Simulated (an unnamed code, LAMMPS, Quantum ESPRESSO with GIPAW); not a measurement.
# Melt-quench, DFT and GIPAW on a model borosilicate glass

Wanted: shifts and quadrupolar couplings for each kind of site, and the spectra that follow. The system is a borosilicate glass of 28 atoms, Si3B4Na6O15. Measured values for like units in real glasses exist for 11B in B[3] and 11B in B[4]; they stand at the end.

## Step 1: Melt and quench

A glass has no crystal structure to start from, so one is made by melting and cooling.

3 SiO2, 2 B2O3 and 3 Na2O are placed at random in a cube, melted at 3000 K and cooled at 100 K/ps under a pair potential with partial charges, then annealed from 600 K and put through a short minimisation. The parameters are a working set for making starting structures, not a validated force field for this composition.

glass.data

```
glass

28 atoms
4 atom types

0 7.0540 xlo xhi
0 7.0540 ylo yhi
0 7.0540 zlo zhi

Masses

1 28.085 # Si
2 10.810 # B
3 22.990 # Na
4 15.999 # O

Atoms # charge

1 1 1.8900 5.8562 5.5146 5.0201
2 1 1.8900 4.8133 1.4625 5.8578
3 1 1.8900 5.8569 2.8211 3.5636
4 2 1.4175 6.2833 3.5848 0.4484
5 2 1.4175 3.2455 3.2698 4.5241
6 2 1.4175 2.5362 0.7427 4.0434
7 2 1.4175 4.3343 5.3534 1.5680
8 3 0.4725 6.7573 5.2358 2.7632
9 3 0.4725 1.5277 4.5142 6.2172
10 3 0.4725 0.8409 0.3108 4.9256
11 3 0.4725 1.0379 0.9059 0.2846
12 3 0.4725 3.3039 5.0385 4.4321
13 3 0.4725 5.7999 6.7585 2.0849
14 4 -0.9450 1.3651 3.2474 4.6303
15 4 -0.9450 2.2031 6.3213 2.0597
16 4 -0.9450 6.7255 6.5692 6.4845
17 4 -0.9450 4.9098 7.0349 0.5436
18 4 -0.9450 1.1550 0.7394 2.4880
19 4 -0.9450 3.9606 0.8366 2.1455
20 4 -0.9450 1.6872 2.7509 0.2374
21 4 -0.9450 4.6636 2.3702 0.9122
22 4 -0.9450 3.9658 5.3150 6.3223
23 4 -0.9450 1.2219 4.3475 1.6437
24 4 -0.9450 6.6915 1.7370 0.9655
25 4 -0.9450 6.7123 2.5433 6.0606
26 4 -0.9450 5.8269 0.8031 4.2030
27 4 -0.9450 3.0793 4.2832 2.5648
28 4 -0.9450 2.7845 0.5632 6.6890
```

in.glass

```
units metal
atom_style charge
boundary p p p
read_data glass.data
pair_style hybrid/overlay coul/dsf 0.25 8.0 buck 7.0 pedone 4.0
pair_coeff * * coul/dsf
pair_coeff 1 1 pedone 0.0 1.0 1.0 20.0 # short-range wall
pair_coeff 1 2 buck 337.7 0.29 0.0 # Si-B
pair_coeff 1 2 pedone 0.0 1.0 1.0 20.0 # short-range wall
pair_coeff 1 3 pedone 0.0 1.0 1.0 20.0 # short-range wall
pair_coeff 1 4 buck 50306.1 0.161 46.2978 # Si-O
pair_coeff 1 4 pedone 0.0 1.0 1.0 0.3 # short-range wall
pair_coeff 2 2 buck 484.4 0.35 0.0 # B-B
pair_coeff 2 2 pedone 0.0 1.0 1.0 20.0 # short-range wall
pair_coeff 2 3 pedone 0.0 1.0 1.0 20.0 # short-range wall
pair_coeff 2 4 buck 206941.81 0.124 35.0018 # B-O
pair_coeff 2 4 pedone 0.0 1.0 1.0 0.3 # short-range wall
pair_coeff 3 3 pedone 0.0 1.0 1.0 20.0 # short-range wall
pair_coeff 3 4 buck 120303.8 0.17 0.0 # Na-O
pair_coeff 3 4 pedone 0.0 1.0 1.0 0.3 # short-range wall
pair_coeff 4 4 buck 9022.79 0.265 85.0921 # O-O
pair_coeff 4 4 pedone 0.0 1.0 1.0 30.0 # short-range wall
neigh_modify every 1 delay 0 check yes one 4000
minimize 1e-6 1e-6 300 3000
reset_timestep 0
timestep 0.001
velocity all create 3000 115 mom yes rot yes
thermo_style custom step temp pe press vol density
thermo 5000
fix 1 all nvt temp 3000 3000 0.1
run 20000
unfix 1
timestep 0.002
thermo 1125
dump 1 all custom 2700 quench.dump id type xs ys zs
dump_modify 1 sort id
fix 2 all nvt temp 3000 300 0.1
run 13500
unfix 2
undump 1
thermo 2500
fix 3 all nvt temp 600 300 0.1
run 15000
unfix 3

minimize 1e-10 1e-8 2000 20000
write_dump all custom final.dump id type xs ys zs modify sort id
```

The run is started by

```sh
lmp -in in.glass -log none -nocite
```

Numbers of over 12 decimals in the logs are rounded to 6 here.

The log of the run:

```text
LAMMPS
  orthogonal box = (0 0 0) to (7.054 7.054 7.054)
  28 atoms
   Step          Temp          E_pair         E_mol          TotEng         Press
         0   0             -76.666728      0             -76.666728      485666.3
       300   0             -246.44863      0             -246.44863     -10336.658
Minimization stats:
  Stopping criterion = max iterations
  Energy initial, next-to-last, final =
     -76.666728  -246.447397178362  -246.448627182787
   Step          Temp          PotEng         Press          Volume        Density
         0   3000          -246.44863      21524.561      350.99939      2.3910856
      5000   3895.1461     -237.88349      28998.967      350.99939      2.3910856
     10000   2032.1389     -236.2317       64710.258      350.99939      2.3910856
     15000   2707.8338     -236.61408      56568.72       350.99939      2.3910856
     20000   3056.8107     -237.88412      45310.491      350.99939      2.3910856
   Step          Temp          PotEng         Press          Volume        Density
     20000   3056.8107     -237.88412      45310.491      350.99939      2.3910856
     20250   2925.7859     -237.61091     -11787.948      350.99939      2.3910856
     21375   2963.2254     -237.09725      87602.535      350.99939      2.3910856
     22500   2605.3198     -239.81793      94362.207      350.99939      2.3910856
     23625   2041.0791     -238.55694      40553.217      350.99939      2.3910856
     24750   2103.7696     -239.51918      31798.877      350.99939      2.3910856
     25875   1571.4227     -241.35105     -3185.6208      350.99939      2.3910856
     27000   1881.1013     -243.15658      36636.386      350.99939      2.3910856
     28125   1369.2768     -241.42082      7430.8391      350.99939      2.3910856
     29250   973.0287      -244.21799     -44909.599      350.99939      2.3910856
     30375   866.75321     -244.70866      28530.072      350.99939      2.3910856
     31500   595.49854     -245.82606      18797.679      350.99939      2.3910856
     32625   519.11916     -246.19016      33804.591      350.99939      2.3910856
     33500   406.22162     -246.7543      -14925.656      350.99939      2.3910856
   Step          Temp          PotEng         Press          Volume        Density
     33500   406.22162     -246.7543      -14925.656      350.99939      2.3910856
     35000   436.56132     -246.58815      2762.0817      350.99939      2.3910856
     37500   404.45169     -246.18653      20648.246      350.99939      2.3910856
     40000   538.55253     -246.11497      24343.289      350.99939      2.3910856
     42500   377.44885     -246.63607     -8804.7774      350.99939      2.3910856
     45000   286.60006     -246.88553      7906.69        350.99939      2.3910856
     47500   280.65929     -247.16553     -13670.041      350.99939      2.3910856
     48500   335.5634      -247.27892      5245.6304      350.99939      2.3910856
   Step          Temp          PotEng         Press          Volume        Density
     48500   335.5634      -247.27892      5245.6304      350.99939      2.3910856
     48524   335.5634      -248.13605     -4011.526       350.99939      2.3910856
Minimization stats:
  Stopping criterion = linesearch alpha is zero
  Energy initial, next-to-last, final =
     -247.278922544197  -248.136049949506  -248.136049949506
```

## Step 2: DFT relaxation

NMR parameters follow bond lengths and angles closely, so the start is relaxed by DFT first. The cell keeps its cubic shape and may change its volume.

This step: DFT, PBE, plane-wave PAW, default files, scalar-relativistic, relaxation (unnamed code).

input.yaml

```yaml
crystal:
  lattice:
    - [7.054, 0.0, 0.0]
    - [0.0, 7.054, 0.0]
    - [0.0, 0.0, 7.054]
  atoms:
    - { symbol: Si, position: [0.063907, 0.194848, 0.642197] }
    - { symbol: Si, position: [0.736741, 0.762434, 0.677963] }
    - { symbol: Si, position: [0.418012, 0.559676, 0.178254] }
    - { symbol: B, position: [0.366268, 0.905838, 0.648472] }
    - { symbol: B, position: [0.701762, 0.825497, 0.088537] }
    - { symbol: B, position: [0.253073, 0.558407, 0.569108] }
    - { symbol: B, position: [0.963557, 0.936446, 0.376556] }
    - { symbol: Na, position: [0.118086, 0.183615, 0.117086] }
    - { symbol: Na, position: [0.883979, 0.490036, 0.354037] }
    - { symbol: Na, position: [0.903641, 0.46522, 0.944258] }
    - { symbol: Na, position: [0.589309, 0.258965, 0.821697] }
    - { symbol: Na, position: [0.60405, 0.17131, 0.382767] }
    - { symbol: Na, position: [0.118157, 0.828239, 0.969528] }
    - { symbol: O, position: [0.81923, 0.904772, 0.226161] }
    - { symbol: O, position: [0.913392, 0.817854, 0.541002] }
    - { symbol: O, position: [0.260242, 0.070652, 0.670106] }
    - { symbol: O, position: [0.286658, 0.725741, 0.67026] }
    - { symbol: O, position: [0.771513, 0.783445, 0.908191] }
    - { symbol: O, position: [0.235718, 0.506481, 0.049769] }
    - { symbol: O, position: [0.562938, 0.912016, 0.629206] }
    - { symbol: O, position: [0.683704, 0.54267, 0.640983] }
    - { symbol: O, position: [0.126069, 0.418955, 0.627648] }
    - { symbol: O, position: [0.348108, 0.531171, 0.397937] }
    - { symbol: O, position: [0.595943, 0.415429, 0.13904] }
    - { symbol: O, position: [0.518061, 0.767313, 0.133013] }
    - { symbol: O, position: [0.929758, 0.154584, 0.821946] }
    - { symbol: O, position: [0.150321, 0.893538, 0.306743] }
    - { symbol: O, position: [0.958838, 0.136996, 0.442739] }
  symmetry: { detect: false }
kpoints:
  mp_grid: { grid: [1, 1, 1] }
scf:
  occupations: { method: fermi_dirac, width: 0.05 }
hamiltonian:
  xc: pbe
output:
  forces: true
  stress: true
relax:
  f_tol: 0.04
  max_steps: 100
  escape_saddle: false
  cell: { stress_tol: 0.6, fix: [shape] }
```

The run is started by

```sh
dft run input.yaml --threads 4 --pin off --max-ram 8192MiB --backend cpu --events-out ev --progress --plain --runs-dir out
```

The log of the run:

```text
Engine: dft, aarch64-unknown-linux-gnu
Pseudopotentials: kind: paw
Pseudopotential: Si, paw, valence charge 4, recommended cutoff 420 eV (normal), Si.paw
Pseudopotential: B, paw, valence charge 3, recommended cutoff 420 eV (normal), B.paw
Pseudopotential: Na, paw, valence charge 9, recommended cutoff 420 eV (normal), Na.paw
Pseudopotential: O, paw, valence charge 6, recommended cutoff 420 eV (normal), O.paw
Functional definition: PBE
  parameter kappa = 0.804
  parameter beta = 0.066725
  exchange = pbe_x(kappa = kappa, mu = beta*pi^2/3)
  correlation = pbe_c(beta = beta)
Crystal: 28 atoms, lattice volume = 350.999 Å³
Basis set: ecut = 420 eV, 6859 PW (Γ), exchange–correlation on 96×96×96 points (8 copies of the dense FFT grid, shifted against one another)
Bands: 112, of which v1, the nominal top of the filled ones, is band 84 counted from 1 (83 counted from 0)
Symmetry: 1 space group operations
k-points: 1
Non-local potential: Si, projectors of the file, l = 0: 2, l = 1: 2, l = 2: 2
Non-local potential: B, projectors of the file, l = 0: 2, l = 1: 2, l = 2: 1
Non-local potential: Na, projectors of the file, l = 0: 3, l = 1: 2, l = 2: 1
Non-local potential: O, projectors of the file, l = 0: 2, l = 1: 2, l = 2: 1
PAW form: soft (Blöchl's): semilocal exchange-correlation on the pseudo side does not see the compensation charge
PAW one-centre angular grid: Si, 110 points (default); XC on 64 Gauss nodes
PAW one-centre angular grid: B, 110 points (default); XC on 64 Gauss nodes
PAW one-centre angular grid: Na, 110 points (default); XC on 64 Gauss nodes
PAW one-centre angular grid: O, 110 points (default); XC on 64 Gauss nodes
Initial density: superposition of atomic densities (neutral atoms: chi_scale 0, normalization atom), corrected by the library's trained network
Initial wavefunctions: pseudopotential atomic-orbital guess
Functional: x = pbe(κ = 0.804, μ = 0.219515), c = pbe(β = 0.066725)
SCF iter   1: F=—  HF=-19984.387675 eV  |F-HF|=—  |Δ(HF+E_count)|=         —  Δρ=4.48e-3  dr2=8.66e-2  ethr=1.77e-3  ⟨swp⟩=6.0  Hψ=469  notcnv=0  defer=9
preconditioner: auto → Resta (q_TF=auto, 2.413 Å⁻¹)  ε∞=2.7  [insulator: Δε(μ)=2.330 eV  Ē_g=18.960 eV  σ=0.050 eV  W_gap=1.00  n_scr=80 (ndim 8)  ℏωp=24.8 eV  f_vac=0.135  D(μ)=0.00/eV (n_scr^D=0)  ε∞_Penn≈2.7]
SCF iter   2: F=—  HF=-19984.372512 eV  |F-HF|=—  |Δ(HF+E_count)|=   1.52e-2  Δρ=2.66e-3  dr2=1.62e-2  ethr=5.16e-5  ⟨swp⟩=2.0  Hψ=184  notcnv=0  defer=19
SCF iter   3: F=—  HF=-19984.371679 eV  |F-HF|=—  |Δ(HF+E_count)|=   8.33e-4  Δρ=1.03e-3  dr2=5.24e-3  ethr=9.64e-6  ⟨swp⟩=2.0  Hψ=139  notcnv=0  defer=19
SCF iter   4: F=—  HF=-19984.372122 eV  |F-HF|=—  |Δ(HF+E_count)|=   4.43e-4  Δρ=5.88e-4  dr2=1.35e-3  ethr=3.12e-6  ⟨swp⟩=2.0  Hψ=141  notcnv=0  defer=19
SCF iter   5: F=—  HF=-19984.372153 eV  |F-HF|=—  |Δ(HF+E_count)|=   3.06e-5  Δρ=1.42e-4  dr2=1.15e-4  ethr=8.05e-7  ⟨swp⟩=2.0  Hψ=139  notcnv=0  defer=19
SCF iter   6: F=—  HF=-19984.372193 eV  |F-HF|=—  |Δ(HF+E_count)|=   3.97e-5  Δρ=6.08e-5  dr2=1.42e-5  ethr=6.86e-8  ⟨swp⟩=3.0  Hψ=155  notcnv=0  defer=19
SCF iter   7: F=—  HF=-19984.371804 eV  |F-HF|=—  |Δ(HF+E_count)|=   3.88e-4  Δρ=2.68e-5  dr2=2.57e-6  ethr=8.44e-9  ⟨swp⟩=2.0  Hψ=172  notcnv=0  defer=19
SCF iter   8: F=—  HF=-19984.371805 eV  |F-HF|=—  |Δ(HF+E_count)|=   7.63e-7  Δρ=1.17e-5  dr2=5.20e-7  ethr=1.53e-9  ⟨swp⟩=2.0  Hψ=143  notcnv=0  defer=19
SCF iter   9: F=-19984.371806 eV  HF=-19984.371806 eV  |F-HF|=3.25e-8  |Δ(HF+E_count)|=   3.45e-7  Δρ=4.22e-6  dr2=6.40e-8  ethr=5.95e-11  ⟨swp⟩=4.0  Hψ=389  notcnv=0
SCF 1 converged in 9 iterations: F = -19984.371806 eV  dr2 = 6.40e-8
[... from here on, the SCF cycles and remarks between the steps are left out, and one step in 2 is shown ...]
[...]
SCF converged after 3 iterations
Free energy (F): -19986.603703 eV
Harris-Foulkes:  -19986.603703 eV  (|F-HF|=1.54e-8)
Internal energy: -19986.603703 eV  (E = F + TS)
E sigma→0 (E₀):  -19986.603703 eV
Fermi energy:    5.429459 eV
--- Per-component energies (eV) ---
  E_band       = -1680.210746
  E_kinetic    = 3715.599387
  E_local      = -14797.052316  (includes V_loc(G=0)·N_el)
  E_nonlocal   = 1530.986548
  E_hartree    = 5344.809744
  E_xc         = -1642.563110
  E_vxc        = -2015.729968  (∫ρ·V_xc dr)
  E_paw        = -5812.645861  (= ΣΔE_a)
  E_vpaw       = -803.669801  (= ΣTr[D̂ρ^β])
  E_aug_tail   = 0.037804  (compensation charges beyond the density's cutoff)
  E_ewald      = -8325.775900
  E_smearing   = -0.000000  (= −TS)
  E_closure    = 0.000000  (closes the sum)
  Σ components = -19986.603703   (vs F -19986.603703, Δ=0.00e0)
--- Forces (eV/Å), atoms counted from 1 ---
  atom   1  Si     0.02286479     0.00963017     0.01660074
  atom   2  Si     0.00791080     0.01073626     0.02335231
  atom   3  Si     0.00205284     0.00925843    -0.00078868
  atom   4  B     -0.00338996    -0.00504246     0.00434445
  atom   5  B     -0.00759681     0.00091770    -0.00083385
  atom   6  B     -0.01543833     0.01226636     0.03002156
  atom   7  B     -0.01013637    -0.00510628    -0.00389604
  atom   8  Na    -0.00148625    -0.00153032     0.00083567
  atom   9  Na    -0.00425299    -0.00014868     0.00046989
  atom  10  Na     0.00006132     0.00222966     0.00500057
  atom  11  Na    -0.00300222    -0.00200543     0.00221424
  atom  12  Na    -0.00180638    -0.00070265    -0.00257694
  atom  13  Na     0.00367995    -0.00043200     0.00194700
  atom  14  O     -0.00180376     0.00298204     0.00812774
[...]
atom  24  O      0.00834646    -0.00269806     0.00118933
  atom  25  O      0.00577990    -0.01119619     0.00442679
  atom  26  O      0.00035850     0.00016301    -0.01258582
  atom  27  O      0.00964433     0.00515586    -0.00469348
  atom  28  O     -0.00720639     0.00389069    -0.00277682
  max |Σ_I F_I| component: 9.61e-5 eV/Å
--- Stress (GPa, compression-positive) ---
        0.775641      -0.956682       0.464108
       -0.956665      -0.934562       0.697412
        0.464109       0.697427       0.154730
  P = ⅓ Tr σ = -0.0014 GPa (-0.014 kbar)
--- Relaxed structure (20 steps of the walk, 17 accepted, 1 SCFs on fresh bases) ---
  F+E_penalty+E_count = -19986.60370287 eV   max|allowed force component| = 3.002e-2 eV/Å   (the final SCF, on the basis selected at the relaxed cell)
  cell:  # Å, volume = 350.2810 Å³
    - [7.049184, 0, 0]
    - [0, 7.049184, 0]
    - [0, 0, 7.049184]
  atoms:
    - { symbol: Si, position: [0.072308, 0.196850, 0.614560] }
    - { symbol: Si, position: [0.724450, 0.754143, 0.705643] }
    - { symbol: Si, position: [0.435561, 0.526183, 0.170731] }
    - { symbol: B, position: [0.353866, 0.898976, 0.637821] }
    - { symbol: B, position: [0.684792, 0.822323, 0.088233] }
    - { symbol: B, position: [0.266649, 0.573302, 0.538842] }
    - { symbol: B, position: [0.920152, 0.930149, 0.368551] }
    - { symbol: Na, position: [0.085870, 0.187891, 0.135971] }
    - { symbol: Na, position: [0.839678, 0.511467, 0.389788] }
    - { symbol: Na, position: [0.995801, 0.503746, 0.869517] }
    - { symbol: Na, position: [0.663214, 0.255312, 0.870600] }
    - { symbol: Na, position: [0.580966, 0.156991, 0.403190] }
    - { symbol: Na, position: [0.182497, 0.803722, 1.001241] }
    - { symbol: O, position: [0.731094, 0.918053, 0.248500] }
    - { symbol: O, position: [0.877536, 0.818103, 0.545396] }
    - { symbol: O, position: [0.275347, 0.072640, 0.595632] }
    - { symbol: O, position: [0.254768, 0.729801, 0.662118] }
    - { symbol: O, position: [0.803724, 0.809030, 0.928281] }
    - { symbol: O, position: [0.237640, 0.472693, 0.073383] }
    - { symbol: O, position: [0.544169, 0.909732, 0.677075] }
    - { symbol: O, position: [0.699470, 0.530060, 0.698170] }
    - { symbol: O, position: [0.140988, 0.424848, 0.570370] }
    - { symbol: O, position: [0.400155, 0.574688, 0.402154] }
    - { symbol: O, position: [0.612046, 0.380436, 0.168733] }
    - { symbol: O, position: [0.505509, 0.737192, 0.076261] }
    - { symbol: O, position: [0.989698, 0.187190, 0.823934] }
    - { symbol: O, position: [0.078164, 0.885707, 0.271118] }
    - { symbol: O, position: [0.924925, 0.150919, 0.439390] }
```

Elapsed: 22 s, on 4 threads of Arm Neoverse V2, shared host; peak memory 0.44 GiB.

Step by step:

```tsv
step	energy less that of the first step (eV)	largest force component (eV/Å)	pressure (GPa)	volume (Å³)
1	0.0000	2.9532	-1.93	351.00
2	-1.2416	1.9698	-0.16	340.78
3	-1.6940	0.9697	0.73	337.84
4	-1.8319	1.0641	0.35	342.78
5	-1.9429	0.4444	-0.20	344.06
6	-1.9987	0.3004	-0.37	345.22
7	-2.0550	0.4174	-0.61	346.76
8	-2.1079	0.4679	-0.15	347.09
9	-2.1706	0.2352	-0.44	350.84
10	-2.2055	0.2949	0.53	347.68
11	-2.1153	1.3020	-0.67	349.32
12	-2.2206	0.1920	-0.30	348.39
13	-2.1970	0.4670	0.02	349.30
14	-2.2300	0.0735	0.05	348.34
15	-2.2318	0.0902	-0.01	348.75
16	-2.2321	0.0817	-0.08	349.23
17	-2.2316	0.1088	-0.07	349.91
18	-2.2321	0.0602	-0.01	350.01
19	-2.2286	0.1022	-0.13	350.82
20	-2.2319	0.0300	0.01	350.28
21*	-2.2319	0.0300	0.00	350.28
```

Relaxation steps marked * repeat the geometry before them on a plane-wave basis chosen anew for their cell, so energy and pressure can jump there. Relaxation steps 11, 13, 19 were tried and not accepted.

```tsv
cell as run	before	after	change
a (Å)	7.054	7.049	-0.1 %
b (Å)	7.054	7.049	-0.1 %
c (Å)	7.054	7.049	-0.1 %
volume (Å³/atom)	12.54	12.51	-0.2 %
```

The atoms that moved most (Å, as changes of fractional coordinates times the final cell):

```tsv
atom	dx	dy	dz	length
Na10	0.650	0.272	-0.527	0.879
O14	-0.621	0.094	0.157	0.648
Na11	0.521	-0.026	0.345	0.625
O27	-0.509	-0.055	-0.251	0.570
O16	0.106	0.014	-0.525	0.536
Na13	0.454	-0.173	0.224	0.534
O26	0.423	0.230	0.014	0.481
O23	0.367	0.307	0.030	0.479
```

Final coordinates:

```cif
data_structure
_symmetry_space_group_name_H-M 'P 1'
_symmetry_Int_Tables_number 1
_cell_length_a 7.0492
_cell_length_b 7.0492
_cell_length_c 7.0492
_cell_angle_alpha 90.000
_cell_angle_beta 90.000
_cell_angle_gamma 90.000
_cell_volume 350.28
loop_
_atom_site_label
_atom_site_type_symbol
_atom_site_fract_x
_atom_site_fract_y
_atom_site_fract_z
_atom_site_occupancy
Si1 Si 0.07231 0.19685 0.61456 1
Si2 Si 0.72445 0.75414 0.70564 1
Si3 Si 0.43556 0.52618 0.17073 1
B4 B 0.35387 0.89898 0.63782 1
B5 B 0.68479 0.82232 0.08823 1
B6 B 0.26665 0.57330 0.53884 1
B7 B 0.92015 0.93015 0.36855 1
Na8 Na 0.08587 0.18789 0.13597 1
Na9 Na 0.83968 0.51147 0.38979 1
Na10 Na 0.99580 0.50375 0.86952 1
Na11 Na 0.66321 0.25531 0.87060 1
Na12 Na 0.58097 0.15699 0.40319 1
Na13 Na 0.18250 0.80372 0.00124 1
O14 O 0.73109 0.91805 0.24850 1
O15 O 0.87754 0.81810 0.54540 1
O16 O 0.27535 0.07264 0.59563 1
O17 O 0.25477 0.72980 0.66212 1
O18 O 0.80372 0.80903 0.92828 1
O19 O 0.23764 0.47269 0.07338 1
O20 O 0.54417 0.90973 0.67707 1
O21 O 0.69947 0.53006 0.69817 1
O22 O 0.14099 0.42485 0.57037 1
O23 O 0.40015 0.57469 0.40215 1
O24 O 0.61205 0.38044 0.16873 1
O25 O 0.50551 0.73719 0.07626 1
O26 O 0.98970 0.18719 0.82393 1
O27 O 0.07816 0.88571 0.27112 1
O28 O 0.92492 0.15092 0.43939 1
```

[end of part 1 of 3]

[Banner, clock, file and message-heading lines were taken out of the pw.x and gipaw.x logs.]

[Logs are printed without paths, hosts, clocks, repeated set-up lines and the standing remarks that a program may print on its own settings, such as how far it seeks lower states.]

[Hosts, paths, dates, database ids (printed as entryN), source tags and the programs' standing remarks are cut or masked in the printed files.]

[Where a shifted k mesh is named, it is that of the shielding runs; field gradients and relaxations by the unnamed code can have run on the unshifted mesh.]

[This study's Quantum ESPRESSO runs used a patched development version (8.0dev).]
